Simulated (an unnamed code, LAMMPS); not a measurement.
# Glassy 71SiO2-29BaO (mol %) (65 atoms): cheaper and dearer calculations compared, part 2 of 2

Aim: see how far forces, energy, pressure and gap of glassy 71SiO2-29BaO (mol %) (65 atoms) move when the settings change, and what each change costs. A setting counts as converged where the r.m.s. difference of forces stays under 1 % of the r.m.s. force.

unnamed code; Kohn-Sham DFT, PBE, PAW (set soft_2), plane waves.

The cell: 17 Si, 7 Ba and 41 O. The quench rate of 100 K/ps is orders of magnitude faster than experiment. The starting topology of bonds comes from the classical model. Sampling is at Γ alone, for a cell whose shortest periodic width is 10 Å. No spin–orbit coupling is included.

So far. Step 5 (Charge -1 (smearing 0.025 eV, spin polarised)): Forces differ from the reference by 54 meV/Å r.m.s., 4.0 % of their size. It took 1.6 times the reference's time (shared host, so rough). The charged cell sits on a uniform background, and 2 levels, counted over both spins, are partly filled, with a moment of 0.00 μB; smearing, self-interaction or a start without moments can each leave the charge so.

## Step 7: Cutoff 600 eV

The basis is enlarged, to see how much basis error the reference still holds. It goes from 420 to 600 eV.

Input file input.yaml:

```yaml
crystal:
  lattice:
    - [10.03371, 0.0, 0.0]
    - [0.0, 10.03371, 0.0]
    - [0.0, 0.0, 10.03371]
  atoms:
    [... the 65 atom lines of step 3 ...]
kpoints:
  mp_grid: { grid: [1, 1, 1] }
hamiltonian:
  xc: pbe
scf:
  occupations: { method: fermi_dirac, width: 0.05 }
output:
  forces: true
  stress: true
  populations: true
  dos:
    method: { smearing: { sigma: 0.15 } }
    de: 0.1
    projected: { site_lists: { Ba: [Ba], O: [O], Si: [Si] } }
  eigenvalues: true
basis:
  ecutwfc: "600 eV"
```

Launch:

```console
> dft run input.yaml --threads 4 --pin off --max-ram 8192MiB --backend cpu --events-out ev --progress --plain --runs-dir out
```

Run time: 9.1 s. Hardware: 4 threads of Intel Xeon 6975P-C (Granite Rapids), shared host; peak memory 1.7 GiB; 32 s of CPU time.

Forces differ from the reference by 0.46 meV/Å r.m.s., 0.034 % of their size, well within a tolerance of 1 %; the energy by -3.4 meV/atom.

## Step 8: Functional BLYP

BLYP pairs Becke exchange with LYP correlation, a common choice for molecules and liquids; it tends to underbind solids.

This step: Kohn-Sham DFT, BLYP, PAW (set soft_2), plane waves (unnamed code).

input.yaml: that of step 7 with these lines changed.

```diff
@@ -10,3 +10,3 @@
 hamiltonian:
-  xc: pbe
+  xc: blyp
 scf:
@@ -22,3 +22 @@
   eigenvalues: true
-basis:
-  ecutwfc: "600 eV"
```

Run time: 6 s. Hardware: 4 threads; peak memory 1.2 GiB.

Forces differ from the reference by 41 meV/Å r.m.s., 3.1 % of their size; the pressure by +1.6 GPa and the gap by +0.039 eV.

## Step 9: Support functions medium

The cell is solved in localised support functions. Besides, the program derives a nominal cutoff of 464 eV for this run, against the reference's 420.

This step: Kohn-Sham DFT, PBE, PAW (set soft_2), localised support functions (medium) (unnamed code).

input.yaml: that of step 8 with these lines changed.

```diff
@@ -10,5 +10,7 @@
 hamiltonian:
-  xc: blyp
+  xc: pbe
 scf:
   occupations: { method: fermi_dirac, width: 0.05 }
+  eigensolver: { kind: { support_functions: { accuracy: medium } } }
+  max_iter: 150
 output:
```

The job ended after 1.7 min (4 threads; peak memory 2.6 GiB; 6.7 min of CPU time).

The program notes that the band table was not solved further than the SCF left it and it switched symmetry off.

Keys that differ from the reference: support_functions.accuracy = "medium" and scf.max_iter = 150.

Forces differ from the reference by 0.79 meV/Å r.m.s., 0.059 % of their size, well within a tolerance of 1 %; the energy by -4.5 meV/atom. It took 1.7 min and 17 cycles; the reference's time can't be set against it, since the two runs asked for unlike analyses.

## Step 10: Functional PBE0

PBE0 mixes in a quarter of exact exchange at all ranges.

This step: Kohn-Sham DFT, PBE0, PAW (set soft_2), plane waves (unnamed code).

input.yaml, the sections that differ from step 9:

```yaml
hamiltonian:
  xc: pbe0
scf:
  occupations: { method: fermi_dirac, width: 0.05 }
output:
  forces: true
  stress: true
  populations: true
  dos:
    method: { smearing: { sigma: 0.1 } }
    de: 0.1
    projected: { site_lists: { Ba: [Ba], O: [O], Si: [Si] } }
  eigenvalues: true
# crystal, kpoints: as in step 9
```

Elapsed: 82 s, on 4 threads; peak memory 2.5 GiB; 5 min of CPU time.

The program notes that the exchange threshold is loose for the stress and the SCF threshold is loose for the stress.

Forces differ from the reference by 211 meV/Å r.m.s., 16 % of their size; the pressure by -3.9 GPa and the gap by +2.3 eV. It took 82 s and 16 cycles; the reference's time can't be set against it, since the two runs asked for unlike analyses.

## Step 11: Norm-conserving potentials (1240 eV)

Another set of potentials is tried, to see how much of the result hangs on them. Both sets freeze the same number of core electrons. Besides, the cutoff goes from 420 to 1240 eV.

This step: Kohn-Sham DFT, PBE, norm-conserving pseudopotentials, plane waves (unnamed code).

input.yaml: that of step 10 with these lines changed.

```diff
@@ -10,3 +10,4 @@
 hamiltonian:
-  xc: pbe0
+  xc: pbe
+  pseudopotentials: { kind: nc }
 scf:
@@ -18,3 +19,3 @@
   dos:
-    method: { smearing: { sigma: 0.1 } }
+    method: { smearing: { sigma: 0.08 } }
     de: 0.1
```

Run time: 31 s. Hardware: 4 threads; peak memory 3.8 GiB.

Forces differ from the reference by 16 meV/Å r.m.s., 1.2 % of their size; the pressure by +0.041 GPa. It took 31 s and 13 cycles; the reference's time can't be set against it, since the two runs asked for unlike analyses.

## Step 12: All settings compared

Differences are against the plane-wave reference (Kohn-Sham DFT, PBE, PAW (set soft_2), plane waves), whose r.m.s. force component is 1.34 eV/Å. Energies are set beside the reference only for runs with its functional, potentials and electron count. The program adds a Pulay correction for the finite basis to its stress, so pressure follows the cutoff otherwise than in a code without one. Times are for 4 threads of Intel Xeon 6975P-C (Granite Rapids), shared host. The reference's time includes grids, which some other runs skip.

```
                                          run  Δ force, r.m.s. (meV/Å)  share of r.m.s. force (%)  Δ energy (meV/atom)  Δ pressure (GPa)  Δ gap (eV)  cycles     time  host memory (GiB)
                                    reference                        -                          -                    -                 -           -       9    6.7 s                1.2
                                cutoff 300 eV                     21.7                       1.62                  300            0.0227     -0.0303      10    3.8 s               0.87
charge -1 (smearing 0.025 eV, spin polarised)                     53.6                       4.00                    -                 -           -      17     11 s                1.7
                             spin polarised §                    0.025                     0.0018                    0                 0           0      15    8.4 s                1.7
                                cutoff 600 eV                    0.455                      0.034                -3.38                 0      5.0e-4       9    9.1 s                1.7
                              functional BLYP                     40.9                       3.06                    -              1.63      0.0391      10      6 s                1.2
                     support functions medium                    0.792                     0.0591                -4.49            0.0023     -7.0e-4      17  1.7 min                2.6
                              functional PBE0                      211                       15.8                    -             -3.92        2.31      16     82 s                2.5
         norm-conserving potentials (1240 eV)                     15.7                       1.17                    -             0.041      0.0036      13     31 s                3.8
```

§ No starting moments were typed, so this run doesn't test for magnetism.

## Step 13: What the reference run shows

The comparisons rest on this run, so its electronic structure is set out here.

Neighbours are counted within 2.16 Å (O-Si), 3.62 Å (O-Ba).

Length of the force by element and coordination:

```
element  coordination  atoms  mean length of the force (eV/Å)  spread  least   most
     Ba           all      7                            0.878   0.344  0.397   1.59
     Ba             6      1                            0.967       0  0.967  0.967
     Ba             7      1                            0.840       0  0.840  0.840
     Ba             8      3                            0.595   0.143  0.397  0.735
     Ba             9      1                             1.59       0   1.59   1.59
     Ba            11      1                            0.965       0  0.965  0.965
      O           all     41                             2.04    1.06  0.223   4.44
      O             2      9                             2.45    1.14   1.05   4.44
      O             3     22                             1.85    1.04  0.344   4.34
      O             4      9                             2.16   0.935  0.223   3.54
      O             5      1                             1.41       0   1.41   1.41
     Si           all     17                             2.47    1.17   1.01   5.13
```

Löwdin charges by element and coordination (they lack the spilled electrons, 0.084 e an atom on average):

```
element  coordination  atoms  mean charge (e)  spread   least    most
     Ba           all      7             1.84   0.013    1.81    1.85
     Ba             6      1             1.83       0    1.83    1.83
     Ba             7      1             1.81       0    1.81    1.81
     Ba             8      3             1.84  0.0017    1.84    1.84
     Ba             9      1             1.84       0    1.84    1.84
     Ba            11      1             1.85       0    1.85    1.85
      O           all     41           -0.885   0.092   -1.04  -0.795
      O             2      9           -0.826  0.0558  -0.983  -0.801
      O             3     22           -0.871  0.0784   -1.03  -0.795
      O             4      9           -0.964  0.0883   -1.04  -0.833
      O             5      1            -1.03       0   -1.03   -1.03
     Si           all     17             1.70  0.0537    1.60    1.78
```

Density of states as counts of states in windows of 1 eV (from the Fermi level), total and the larger projections:

```
from (eV)  to (eV)  total   O p  Si p  Ba p
      -14      -13   20.0   0.6   0.1  19.0
      -13      -12   20.0   2.4   0.2  16.4
      -12      -11    5.8   3.7   0.3   0.3
      -11      -10   11.5   8.0   1.1   0.1
      -10       -9   10.2   7.4   1.5   0.1
       -9       -8   22.0  16.9   4.2   0.1
       -8       -7    4.2   3.3   0.7   0.0
       -7       -6   31.8  26.5   2.6   0.1
       -6       -5   41.0  35.9   2.1   0.3
       -5       -4   42.5  38.9   1.3   0.3
       -4       -3   38.0  35.3   0.8   0.2
       -3       -2   30.8  28.9   0.7   0.2
       -2       -1    5.9   5.5   0.2   0.0
       -1        1    0.0   0.0   0.0   0.0
        1        2    2.0   0.0   0.0   0.0
        2        3    8.6   0.3   0.5   0.0
        3        4   23.1   0.9   2.4   0.0
        4        5   31.2   1.6   4.2   0.0
```

Between -26 and -14 eV lie 86 more states.

The levels nearest the highest filled one (over half full), pooled over k-points and spins:

```
level less the highest filled one (eV)  occupation
                                -0.523           2
                                -0.499           2
                                -0.465           2
                                -0.141           2
                               -0.0699           2
                                     0           2
                                  3.58           0
                                  4.32           0
                                  4.43           0
                                  4.46           0
                                  4.59           0
                                  4.79           0
```

Electrostatic potential energy in the ac plane at fractional y = 0.717, with atoms of Si and Ba and O within 0.2 Å of it. With pseudopotentials it is smooth inside the atoms' cores, unlike the true potential.

Ten even steps from '0' (-39 eV) to '9' (12 eV), each cell a mean:
```
9999998644325999999999999999
9999999886102899999999999999
9999999998425999999999998888
8999999999989999999999887667
7899999999999999999999864234
5899734899999999999998741001
4799400599999999999998731001
5899623789999999997689852112
7999988888988888861159875445
9999999888855654552269988778
9999999999865510167799999999
9999999999988510168999999999
9999999999998754579999999999
9999999999999875369999999899
8999999999999971017999988777
5789999999999971028999886434
2688999999999875468999863100
1578999999878620158898862000
2589999996214400027898863100
5789999984002400047899875323
8899889876336753478999988767
9995126534689888889999999888
9983004200489999999999999999
9997446200479999999999999999
```
Columns run along a (10.0 Å; values clipped at the 3rd and 97th percentile), rows up along c (10.0 Å). Atoms in or near the plane, at fractional coordinates: Si at (0.55, 0.21), Ba at (0.94, 0.26), Ba at (0.92, 0.73), O at (0.20, 0.72), O at (0.40, 0.93), O at (0.16, 0.06), O at (0.58, 0.37), O at (0.39, 0.19).

Valence density in the ac plane at fractional y = 0.717, with atoms of Si and Ba and O within 0.2 Å of it. It is the smooth field of the valence electrons, not physical close to the nuclei.

Ten steps, logarithmic in the rise over the least value, from '0' (0.0 e/Å³) to '9' (6.5 e/Å³), each cell a mean:
```
0023443346887520000000110000
0001111246998631000000000000
0000001135787520000000001111
1000111113454210000000123443
4212344321121100000000245665
5324688531100000001111356666
5325899742111000123322366556
4224788642222211346653356666
3112455433455433468974235554
1111122223577543568874212332
1221111113566543456642100011
2332100012344433333321000001
3432100000122334542100000012
2332100000001257764200000012
2211000000001369986210001233
4310000000001368985210024565
6420000001222356764200135666
6520000024554434442100146645
6421100136887531232100146656
5322222247998642332100124566
2234554346886433332100012343
1247986434553222221100001111
0258997533432111100000110000
0146776434554310000001110000
```
Columns run along a (10.0 Å), rows up along c (10.0 Å). Atoms in or near the plane, at fractional coordinates: Si at (0.55, 0.21), Ba at (0.94, 0.26), Ba at (0.92, 0.73), O at (0.20, 0.72), O at (0.40, 0.93), O at (0.16, 0.06), O at (0.58, 0.37), O at (0.39, 0.19).

Mean Löwdin charges: Ba +1.84, O -0.89, Si +1.70 e (they miss 1.4 % of the electrons, so they add up to more than the cell's charge).

## Step 14: Local order

Bonds and neighbours are counted at the geometry of the runs.

Density 3.44 g/cm³, 15.54 Å³ an atom.

g(r), total and by pair (bins of 0.2 Å):

```
r (Å)  total   O-O  O-Si  O-Ba  Si-Si  Si-Ba  Ba-Ba
 1.50   2.25  0.00  6.80  0.00   0.00   0.00   0.00
 1.70   2.67  0.00  8.12  0.00   0.00   0.00   0.00
 1.90   0.06  0.00  0.17  0.00   0.00   0.00   0.00
 2.10   0.00  0.00  0.00  0.00   0.00   0.00   0.00
 2.30   0.00  0.00  0.00  0.00   0.00   0.00   0.00
 2.50   1.33  3.04  0.00  0.86   0.00   0.00   0.00
 2.70   1.79  3.79  0.00  2.11   0.00   0.00   0.00
 2.90   0.59  0.46  0.00  2.17   1.61   0.00   0.00
 3.10   0.86  0.62  0.30  1.61   4.41   0.00   0.00
 3.30   0.82  0.65  0.73  1.17   1.83   0.59   0.00
 3.50   1.04  0.82  1.42  0.92   0.22   1.89   0.00
 3.70   0.97  0.56  1.23  0.71   0.00   4.00   2.37
 3.90   1.10  0.78  1.45  0.92   0.38   2.71   1.04
 4.10   1.25  0.94  1.79  0.83   0.97   1.39   2.94
 4.30   1.05  0.75  1.54  0.75   1.34   0.73   0.90
 4.50   0.77  0.75  0.78  1.04   0.55   0.51   0.80
 4.70   1.01  1.21  0.89  0.88   1.00   0.62   1.48
 4.90   1.09  1.37  0.60  1.52   1.14   0.99   0.67
```

Bonds by pair of elements; cutoffs follow the first minimum of g(r), held within bounds set by covalent radii, and pairs that aren't listed don't count as bonded:

```
pair A-B  cutoff (Å)  bonds  mean length (Å)  spread (Å)  shortest (Å)  B about A  A about B
    O-Si        2.16     68             1.61       0.055          1.50       1.66          4
    O-Ba        3.62     57             3.03       0.301          2.53       1.39       8.14
```

How many atoms have how many bonded neighbours:

```
element  mean  2   3   4  5  6  7  8  9  11
     Ba  8.14  0   0   0  0  1  1  3  1   1
      O  3.05  9  22   9  1  0  0  0  0   0
     Si     4  0   0  17  0  0  0  0  0   0
```

Oxygen atoms by the number of network formers (Si, P, Ge, B, Al, As, Ga) bound to them:

```
network formers bound to O  O atoms  per cent
                         0        0         0
                         1       14      34.1
                         2       27      65.9
```

Network units: each former by its oxygen neighbours and how many of them bridge to another former:

```
former  O neighbours  bridging O  atoms
    Si             4           2      3
    Si             4           3      8
    Si             4           4      6
```

Rings of the network by King's shortest-path rule, up to 12 atoms, one path for each pair of neighbours; H, halogens, alkali and alkaline-earth atoms are left out, and the last column divides by all other atoms, bonded or not:

```
ring size (atoms)  rings  per network atom
                8      2             0.034
               10      3             0.052
               12      3             0.052
```

For some of the pairs, g(r) has its first main peak near 2.6 Å (O-O), 1.6 Å (O-Si), 2.8 Å (O-Ba), 3.1 Å (Si-Si) and 3.6 Å (Si-Ba). By these cutoffs 43 % of Ba atoms have 8, 54 % of O atoms have 3 and all Si atoms have 4 bonded neighbours. 66 % of the oxygens bridge two formers (Si) and 34 % are non-bridging. The commonest Si unit has 4 oxygens, 3 of them shared with other formers (8 of 17 atoms). Rings of 10 and 12 atoms are the most common (38 % each of those counted); sizes run from 8 to 12, where the search stops.

The surroundings of O65, which has 4 bonded neighbours where the commonest count for O is 3, nearest first, numbered as they follow in the input and with coordinates relative to it.

```
atom      x      y      z  distance (Å)  bonds  Löwdin charge (e)     Fx     Fy  Fz (eV/Å)
 O65   0.00   0.00   0.00          0.00      4              -1.02   1.08   1.00       0.90
Si14  -1.30  -0.13  -0.89          1.58      4               1.60  -0.69   1.40      -1.14
 O57  -1.99  -1.53  -0.83          2.64      4              -1.02  -0.86  -2.64       0.09
Ba24   2.44   0.46   1.07          2.70      6               1.83   0.81  -0.43      -0.32
 O51  -0.95   0.32  -2.51          2.71      3              -0.81   0.05   0.16       0.56
 O37  -2.58   0.88  -0.38          2.76      4              -0.84   3.15   0.16      -0.78
Ba20  -0.69   2.53   1.48          3.00      8               1.84   0.17   0.39      -0.49
Ba21   0.30  -3.45  -0.31          3.48      8               1.84  -0.48  -0.40      -0.39
 O25   0.58   3.82  -0.85          3.95      3              -0.97   0.32  -0.12       0.04
 O30   2.09   2.73   2.14          4.05      3              -1.03  -0.63  -1.51      -1.03
```

The column of bonds counts only the pairs O-Si within 2.16 Å, O-Ba within 3.62 Å; other neighbours, such as metal atoms beside each other in a compound, aren't counted, and periodic images can show an atom twice.

## Step 15: Summary of results

* free energy per atom: -1166.0776 eV/atom
* pressure: 4.999 GPa
* r.m.s. force component: 1.34 eV/Å
* gap (highest filled to lowest empty level): 3.581 eV
* wall time of the 9 DFT runs: 4.4 min

**Reading.** Tightening the reference moves its forces by 0.034 % with a cutoff of 600 eV, within the tolerance. No finished run tests a denser k-mesh on its own, so convergence there is open. Of the other numerical variants, support functions medium (0.059 %) stays within 1 % of the reference; cutoff 300 eV (1.6 %) lies over 1 %. Among the changes of functional, dispersion, potentials or spin set against this reference that can be judged, functional PBE0 moves the forces most, by 211 meV/Å r.m.s. (16 %). Left aside here: spin polarised (0.025 meV/Å). At 65 atoms the run with support functions medium takes roughly 16 times the time of plane waves (whose run also made extra analyses, so the like-for-like ratio is larger), in 17 SCF cycles against 9. In energy the support functions at preset levels lie below plane waves at 420 eV. Their grid holds more waves than that cutoff, so part of the difference is likely the reference's own basis error. The gap changes by +2.31 eV with PBE0.

Between filled and empty levels lie 3.58 eV (at Γ alone); a semilocal functional tends to put such gaps too low. In a disordered cell it changes from sample to sample, and tail or defect levels can set it. Counting bonds as in the table, 43 % of Ba atoms have 8, 54 % of O atoms have 3 and all Si atoms have 4 bonded neighbours. 66 % of the oxygens bridge two formers (Si) and 34 % are non-bridging.

What to keep in mind: In the spin-polarised runs the search for a state of lower energy was switched off. The force components of 1.3 eV/Å r.m.s. hold both thermal displacement and the mismatch between the potential that made the cell and DFT. The pressure of 5.0 GPa is that of one thermal frame, in which the classical model's bond lengths enter as well as the volume, without the kinetic term. Charged cells carry a uniform neutralising background, with no correction for images.

[Logs are printed without paths, hosts, clocks, repeated set-up lines and the standing remarks that a program may print on its own settings, such as how far it seeks lower states.]

[Hosts, paths, dates, database ids (printed as entryN), source tags and the programs' standing remarks are cut or masked in the printed files.]
